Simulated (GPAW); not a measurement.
# Calculated records

```cif
data_nb16h
_symmetry_space_group_name_H-M 'P 1'
_symmetry_Int_Tables_number 1
_cell_length_a 9.0000
_cell_length_b 9.0000
_cell_length_c 38.0120
_cell_angle_alpha 90.000
_cell_angle_beta 90.000
_cell_angle_gamma 90.000
_cell_volume 3078.97
loop_
_atom_site_label
_atom_site_type_symbol
_atom_site_fract_x
_atom_site_fract_y
_atom_site_fract_z
_atom_site_occupancy
Nb1 Nb 0.50000 0.50000 0.03091 1
Nb2 Nb 0.50000 0.50000 0.09273 1
Nb3 Nb 0.50000 0.50000 0.15456 1
Nb4 Nb 0.50000 0.50000 0.21638 1
Nb5 Nb 0.50000 0.50000 0.27820 1
Nb6 Nb 0.50000 0.50000 0.34002 1
Nb7 Nb 0.50000 0.50000 0.40185 1
Nb8 Nb 0.50000 0.50000 0.45594 1
H9 H 0.50000 0.50000 0.50000 1
Nb10 Nb 0.50000 0.50000 0.54406 1
Nb11 Nb 0.50000 0.50000 0.59815 1
Nb12 Nb 0.50000 0.50000 0.65998 1
Nb13 Nb 0.50000 0.50000 0.72180 1
Nb14 Nb 0.50000 0.50000 0.78362 1
Nb15 Nb 0.50000 0.50000 0.84544 1
Nb16 Nb 0.50000 0.50000 0.90727 1
Nb17 Nb 0.50000 0.50000 0.96909 1
_calc_subject 'Ballistic transport through a Nb chain with one H atom in line, from relaxation to T(E)'
_calc_method 'GPAW LCAO, PAW setups; Landauer transmission from Green's functions with principal layers (ASE), zero bias (and 2 further levels or steps)'
_calc_program 'GPAW 26.7.0'
_calc_settings_of_one_run 'DZP basis, PBE, grid spacing 0.2 Å, smearing width 0.1 eV, energies (-2, 2, 0.025) eV, broadening 0.0001 eV, 1×1×2 SCF mesh, 10 k-points along the leads, period 11.75 Å, temperature 300 K, bias (0.1, 0.2, 0.5, 1, 1.5, 2) V'
_calc_cost '7 runs, 34 min in all on 1 thread of Arm Neoverse V2, shared host (the runs of this entry)'
_calc_notes 'The leads kept an estimated spacing and the cell its length, so the junction may be under some tension or compression. The geometry comes from the orbital basis, which tends to overbind, and kept the symmetry of the start, so a structure of lower symmetry may lie lower. The run had no spin polarisation, so a magnetic state, which chains and small molecules with open shells often have, wasn’t tested. The currents use the zero-bias T(E) throughout, which holds only while the bias is small against the distance to the nearest feature.'
_calc_conductance '0.787 G₀'
_calc_transmission_at_the_fermi_level_mean_of_the_spins '0.789'
_calc_thermopower '4.36 μV/K'
```

[Logs are printed without paths, hosts, clocks, repeated set-up lines and the standing remarks that a program may print on its own settings, such as how far it seeks lower states.]

[Hosts, paths, dates, database ids (printed as entryN), source tags and the programs' standing remarks are cut or masked in the printed files.]
